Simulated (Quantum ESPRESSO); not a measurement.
# Carriers in GeCl2 (invented, fluorite type), part 3 of 6

Wanted: the gap, valleys, effective masses and constant-relaxation-time transport of GeCl2 (invented, fluorite type).

Quantum ESPRESSO 7.5; DFT LDA, scalar-relativistic, plane waves, PseudoDojo norm-conserving pseudopotentials.

So far, gap on the ground-state mesh (eV): step 2 (a first look on a coarse mesh) 1.72; step 3 (relaxing the structure) 2.26. The relaxed cell has a = 6.395 Å (conventional setting).

## 4. Ground state

The self-consistent density of the unstrained cell, on which its band runs build.

Input file scf.in:

```
&control
   calculation = 'scf'
   prefix = 'x'
   outdir = './tmp'
   pseudo_dir = './pseudo'
   tprnfor = .true.
   tstress = .true.
/
&system
   ibrav = 0
   nat = 3
   ntyp = 2
   ecutwfc = 78.0
   occupations = 'fixed'
   nbnd = 16
/
&electrons
   conv_thr = 1.0d-12
   mixing_beta = 0.7
   electron_maxstep = 100
/
ATOMIC_SPECIES
 Ge     72.6300  Ge.upf
 Cl     35.4500  Cl.upf
CELL_PARAMETERS angstrom
     0.000000000    3.197587237    3.197587237
     3.197587237    0.000000000    3.197587237
     3.197587237    3.197587237    0.000000000
ATOMIC_POSITIONS crystal
 Ge     0.000000000   0.000000000   0.000000000
 Cl     0.250000000   0.250000000   0.250000000
 Cl     0.750000000   0.750000000   0.750000000
K_POINTS automatic
 8 8 8 0 0 0
```

Command:

```bash
$ OMP_NUM_THREADS=1 mpirun -n 4 pw.x -nk 4 -in scf.in > scf.out
```

The log of the run:

```text
[banner, memory and clock lines left out]
Program PWSCF v.7.5

     Message from routine setup:
     using ibrav=0 with symmetry is DISCOURAGED, use correct ibrav instead

     G-vector sticks info

     bravais-lattice index     =            0
     lattice parameter (alat)  =       8.5455  a.u.
     unit-cell volume          =     441.2592 (a.u.)^3
     number of atoms/cell      =            3
     number of atomic types    =            2
     number of electrons       =        28.00
     number of Kohn-Sham states=           16
     kinetic-energy cutoff     =      78.0000  Ry
     charge density cutoff     =     312.0000  Ry
     scf convergence threshold =      1.0E-12
     mixing beta               =       0.7000
     number of iterations used =            8  plain     mixing
     Exchange-correlation= SLA  PW   NOGX NOGC
                           (   1   4   0   0   0   0   0)

     celldm(1)=   8.545476  celldm(2)=   0.000000  celldm(3)=   0.000000
     celldm(4)=   0.000000  celldm(5)=   0.000000  celldm(6)=   0.000000

     crystal axes: (cart. coord. in units of alat)
               a(1) = (   0.000000   0.707107   0.707107 )
               a(2) = (   0.707107   0.000000   0.707107 )
               a(3) = (   0.707107   0.707107   0.000000 )

     reciprocal axes: (cart. coord. in units 2 pi/alat)
               b(1) = ( -0.707107  0.707107  0.707107 )
               b(2) = (  0.707107 -0.707107  0.707107 )
               b(3) = (  0.707107  0.707107 -0.707107 )

     PseudoPot. # 1 for Ge read from file:
     ./pseudo/Ge.upf
     Pseudo is Norm-conserving + core correction, Zval = 14.0
     Using radial grid of 1524 points,  6 beta functions with:
                l(1) =   0
                l(2) =   0
                l(3) =   1
                l(4) =   1
                l(5) =   2
                l(6) =   2

     PseudoPot. # 2 for Cl read from file:
     ./pseudo/Cl.upf
     Pseudo is Norm-conserving + core correction, Zval =  7.0
     Using radial grid of 1016 points,  6 beta functions with:
                l(1) =   0
                l(2) =   0
                l(3) =   1
                l(4) =   1
                l(5) =   2
                l(6) =   2

     atomic species   valence    mass     pseudopotential
     Ge               14.00    72.63000     Ge( 1.00)
     Cl                7.00    35.45000     Cl( 1.00)

     48 Sym. Ops., with inversion, found

   Cartesian axes

     site n.     atom                  positions (alat units)
         1        Ge     tau(   1) = (   0.0000000   0.0000000   0.0000000  )
         2        Cl     tau(   2) = (   0.3535534   0.3535534   0.3535534  )
         3        Cl     tau(   3) = (   1.0606602   1.0606602   1.0606602  )

     number of k points=    29
                       cart. coord. in units 2pi/alat
        k(    1) = (   0.0000000   0.0000000   0.0000000), wk =   0.0039062
        k(    2) = (   0.0883883   0.0883883  -0.0883883), wk =   0.0312500
        k(    3) = (   0.1767767   0.1767767  -0.1767767), wk =   0.0312500
        k(    4) = (   0.2651650   0.2651650  -0.2651650), wk =   0.0312500
        k(    5) = (  -0.3535534  -0.3535534   0.3535534), wk =   0.0156250
        k(    6) = (   0.1767767   0.0000000   0.0000000), wk =   0.0234375
        k(    7) = (   0.2651650   0.0883883  -0.0883883), wk =   0.0937500
        k(    8) = (   0.3535534   0.1767767  -0.1767767), wk =   0.0937500
        k(    9) = (  -0.2651650  -0.4419417   0.4419417), wk =   0.0937500
        k(   10) = (  -0.1767767  -0.3535534   0.3535534), wk =   0.0937500
        k(   11) = (  -0.0883883  -0.2651650   0.2651650), wk =   0.0937500
        k(   12) = (   0.0000000  -0.1767767   0.1767767), wk =   0.0468750
        k(   13) = (   0.3535534   0.0000000   0.0000000), wk =   0.0234375
        k(   14) = (   0.4419417   0.0883883  -0.0883883), wk =   0.0937500
        k(   15) = (  -0.1767767  -0.5303301   0.5303301), wk =   0.0937500
        k(   16) = (  -0.0883883  -0.4419417   0.4419417), wk =   0.0937500
[...]
k(   22) = (   0.3535534   0.1767767   0.0000000), wk =   0.0937500
        k(   23) = (  -0.2651650  -0.4419417   0.6187184), wk =   0.1875000
        k(   24) = (  -0.1767767  -0.3535534   0.5303301), wk =   0.0937500
        k(   25) = (  -0.1767767  -0.5303301   0.7071068), wk =   0.0937500
        k(   26) = (  -0.0883883  -0.4419417   0.6187184), wk =   0.1875000
        k(   27) = (   0.0000000  -0.3535534   0.5303301), wk =   0.0937500
        k(   28) = (  -0.7071068   0.1767767  -0.0000000), wk =   0.0468750
        k(   29) = (  -0.7071068   0.3535534   0.0000000), wk =   0.0234375

     Dense  grid:    40857 G-vectors     FFT dimensions: (  50,  50,  50)

     Initial potential from superposition of free atoms

     starting charge      27.9993, renormalised to      28.0000
     Starting wfcs are   17 randomized atomic wfcs

     per-process dynamical memory:    37.6 Mb

     Self-consistent Calculation

     iteration #  1     ecut=    78.00 Ry     beta= 0.70
     Davidson diagonalization with overlap
     ethr =  1.00E-02,  avg # of iterations =  2.1

     Threshold (ethr) on eigenvalues was too large:
     Diagonalizing with lowered threshold

     Davidson diagonalization with overlap
     ethr =  4.00E-04,  avg # of iterations =  2.3

     total energy              =    -244.17101720 Ry
     estimated scf accuracy    <       0.10231742 Ry

     iteration #  2     ecut=    78.00 Ry     beta= 0.70
     Davidson diagonalization with overlap
     ethr =  3.65E-04,  avg # of iterations =  2.8

     total energy              =    -244.20172812 Ry
     estimated scf accuracy    <       0.05545203 Ry

     iteration #  3     ecut=    78.00 Ry     beta= 0.70
     Davidson diagonalization with overlap
     ethr =  1.98E-04,  avg # of iterations =  2.1

     total energy              =    -244.21318137 Ry
     estimated scf accuracy    <       0.00026928 Ry

     iteration #  4     ecut=    78.00 Ry     beta= 0.70
     Davidson diagonalization with overlap
     ethr =  9.62E-07,  avg # of iterations =  7.4

     total energy              =    -244.21330878 Ry
     estimated scf accuracy    <       0.00008497 Ry

     iteration #  5     ecut=    78.00 Ry     beta= 0.70
     Davidson diagonalization with overlap
     ethr =  3.03E-07,  avg # of iterations =  1.9

     total energy              =    -244.21330660 Ry
     estimated scf accuracy    <       0.00001357 Ry

     iteration #  6     ecut=    78.00 Ry     beta= 0.70
     Davidson diagonalization with overlap
     ethr =  4.85E-08,  avg # of iterations =  3.2

     total energy              =    -244.21331249 Ry
     estimated scf accuracy    <       0.00000358 Ry

     iteration #  7     ecut=    78.00 Ry     beta= 0.70
     Davidson diagonalization with overlap
     ethr =  1.28E-08,  avg # of iterations =  2.0

     total energy              =    -244.21331282 Ry
     estimated scf accuracy    <       0.00000023 Ry

     iteration #  8     ecut=    78.00 Ry     beta= 0.70
     Davidson diagonalization with overlap
     ethr =  8.14E-10,  avg # of iterations =  3.4

     total energy              =    -244.21331291 Ry
     estimated scf accuracy    <          7.8E-10 Ry

     iteration #  9     ecut=    78.00 Ry     beta= 0.70
     Davidson diagonalization with overlap
     ethr =  2.78E-12,  avg # of iterations =  5.7

     total energy              =    -244.21331290 Ry
     estimated scf accuracy    <          3.3E-09 Ry

     iteration # 10     ecut=    78.00 Ry     beta= 0.70
     Davidson diagonalization with overlap
     ethr =  2.78E-12,  avg # of iterations =  3.2

     total energy              =    -244.21331291 Ry
     estimated scf accuracy    <          7.9E-10 Ry

     iteration # 11     ecut=    78.00 Ry     beta= 0.70
     Davidson diagonalization with overlap
     ethr =  2.78E-12,  avg # of iterations =  2.0

     total energy              =    -244.21331291 Ry
     estimated scf accuracy    <          2.8E-11 Ry

     iteration # 12     ecut=    78.00 Ry     beta= 0.70
     Davidson diagonalization with overlap
     ethr =  1.01E-13,  avg # of iterations =  3.5

     End of self-consistent calculation

          k = 0.0000 0.0000 0.0000 (  5065 PWs)   bands (ev):

   -19.0193 -19.0193 -19.0191 -19.0191 -19.0191 -10.1322  -8.0172   0.1398
     1.9802   1.9802   1.9802   3.3888   3.3888   3.3888   7.6384   7.6384

          k = 0.0884 0.0884-0.0884 (  5083 PWs)   bands (ev):

   -19.0194 -19.0193 -19.0193 -19.0189 -19.0189 -10.0474  -8.0842  -0.2700
     1.8667   1.9585   1.9585   3.2961   3.2961   3.9368   7.7688   7.8320

          k = 0.1768 0.1768-0.1768 (  5114 PWs)   bands (ev):

   -19.0200 -19.0195 -19.0195 -19.0183 -19.0183  -9.8046  -8.2839  -1.0580
     1.8700   1.9237   1.9237   3.0632   3.0632   4.6348   8.3587   8.3587

          k = 0.2652 0.2652-0.2652 (  5132 PWs)   bands (ev):

   -19.0206 -19.0196 -19.0196 -19.0178 -19.0178  -9.4403  -8.6053  -1.6760
     1.9196   1.9196   1.9284   2.8125   2.8125   4.9938   9.0034   9.0034

          k =-0.3536-0.3536 0.3536 (  5120 PWs)   bands (ev):

   -19.0208 -19.0197 -19.0197 -19.0175 -19.0175  -9.0476  -8.9804  -1.9008
     1.9311   1.9311   1.9510   2.6992   2.6992   5.1106   9.3260   9.3260

          k = 0.1768 0.0000 0.0000 (  5089 PWs)   bands (ev):

   -19.0197 -19.0194 -19.0192 -19.0188 -19.0188 -10.0208  -8.1005  -0.4029
     1.6729   1.6729   2.3217   3.5674   3.5913   3.5913   7.4456   8.0715

          k = 0.2652 0.0884-0.0884 (  5134 PWs)   bands (ev):

   -19.0201 -19.0195 -19.0192 -19.0185 -19.0183  -9.8361  -8.2395  -1.0666
     1.4719   1.5238   2.5937   3.1576   3.6186   4.3067   7.6581   8.6008

          k = 0.3536 0.1768-0.1768 (  5138 PWs)   bands (ev):

   -19.0205 -19.0196 -19.0193 -19.0182 -19.0177  -9.5220  -8.4977  -1.7351
     1.4158   1.4868   2.5319   3.0836   3.4290   4.7351   8.4564   9.2066

          k =-0.2652-0.4419 0.4419 (  5138 PWs)   bands (ev):

[...]
k =-0.1768-0.3536 0.3536 (  5121 PWs)   bands (ev):

[...]
k =-0.0884-0.2652 0.2652 (  5126 PWs)   bands (ev):

[...]
k = 0.0000-0.1768 0.1768 (  5110 PWs)   bands (ev):

[...]
k = 0.3536 0.0000 0.0000 (  5105 PWs)   bands (ev):

[...]
k = 0.4419 0.0884-0.0884 (  5136 PWs)   bands (ev):

[...]
k =-0.1768-0.5303 0.5303 (  5133 PWs)   bands (ev):

[...]
k =-0.0884-0.4419 0.4419 (  5145 PWs)   bands (ev):

[...]
k = 0.0000-0.3536 0.3536 (  5166 PWs)   bands (ev):

[...]
k = 0.5303-0.0000 0.0000 (  5117 PWs)   bands (ev):

[...]
k =-0.0884-0.6187 0.6187 (  5146 PWs)   bands (ev):

[...]
k = 0.0000-0.5303 0.5303 (  5134 PWs)   bands (ev):

[...]
k =-0.7071 0.0000 0.0000 (  5104 PWs)   bands (ev):

[...]
k = 0.3536 0.1768 0.0000 (  5132 PWs)   bands (ev):

[...]
k =-0.2652-0.4419 0.6187 (  5141 PWs)   bands (ev):

[...]
k =-0.1768-0.3536 0.5303 (  5142 PWs)   bands (ev):

[...]
k =-0.1768-0.5303 0.7071 (  5129 PWs)   bands (ev):

[...]
k =-0.0884-0.4419 0.6187 (  5138 PWs)   bands (ev):

   -19.0208 -19.0196 -19.0189 -19.0186 -19.0171  -9.0437  -8.7816  -2.7305
     0.4518   1.4564   2.7475   4.1921   4.3229   4.4765   9.1403   9.6758

          k = 0.0000-0.3536 0.5303 (  5148 PWs)   bands (ev):

   -19.0200 -19.0197 -19.0192 -19.0188 -19.0173  -9.0427  -8.8188  -2.6119
     0.5522   1.8760   2.1907   3.9341   4.4269   4.4841   9.3098   9.5791

          k =-0.7071 0.1768-0.0000 (  5122 PWs)   bands (ev):

   -19.0218 -19.0197 -19.0187 -19.0177 -19.0169  -9.1261  -8.6471  -2.8684
     0.4173   1.0022   3.5301   3.9014   4.4202   4.7099   8.6043   9.9540

          k =-0.7071 0.3536 0.0000 (  5124 PWs)   bands (ev):

   -19.0198 -19.0198 -19.0195 -19.0189 -19.0169  -8.8988  -8.8988  -2.8410
     0.2642   2.1074   2.1074   4.2224   4.5150   4.6075   9.5686   9.5686

     highest occupied, lowest unoccupied level (ev):     5.1106    7.3698

!    total energy              =    -244.21331291 Ry
     estimated scf accuracy    <          7.7E-14 Ry

     The total energy is the sum of the following terms:
     one-electron contribution =    -104.48980642 Ry
     hartree contribution      =      67.33684738 Ry
     xc contribution           =     -60.67364348 Ry
     ewald contribution        =    -146.38671038 Ry

     convergence has been achieved in  12 iterations

     Forces acting on atoms (cartesian axes, Ry/au):

     atom    1 type  1   force =     0.00000000   -0.00000000    0.00000000
     atom    2 type  2   force =     0.00000000   -0.00000000    0.00000000
     atom    3 type  2   force =    -0.00000000    0.00000000   -0.00000000

     Total force =     0.000000     Total SCF correction =     0.000000

     Computing stress (Cartesian axis) and pressure

          total   stress  (Ry/bohr**3)                   (kbar)     P=        4.49
   0.00003050   0.00000000   0.00000000            4.49        0.00        0.00
   0.00000000   0.00003050   0.00000000            0.00        4.49        0.00
   0.00000000   0.00000000   0.00003050            0.00        0.00        4.49

     XML data file, charge density, pseudopotentials, collected wavefunctions
```

It took 19 s on 4 MPI ranks of Arm Neoverse V1, shared host; peak memory 0.09 GiB; 76 s of CPU time.

At this level the gap is 2.26 eV on the k-mesh of the self-consistent run, which can miss the band edges.

(Part 3 of 6 ends here.)

[Launcher and loader lines and one remark on files are left out of these logs.]

[Logs are printed without paths, hosts, clocks, repeated set-up lines and the standing remarks that a program may print on its own settings, such as how far it seeks lower states.]

[Hosts, paths, dates, database ids (printed as entryN), source tags and the programs' standing remarks are cut or masked in the printed files.]
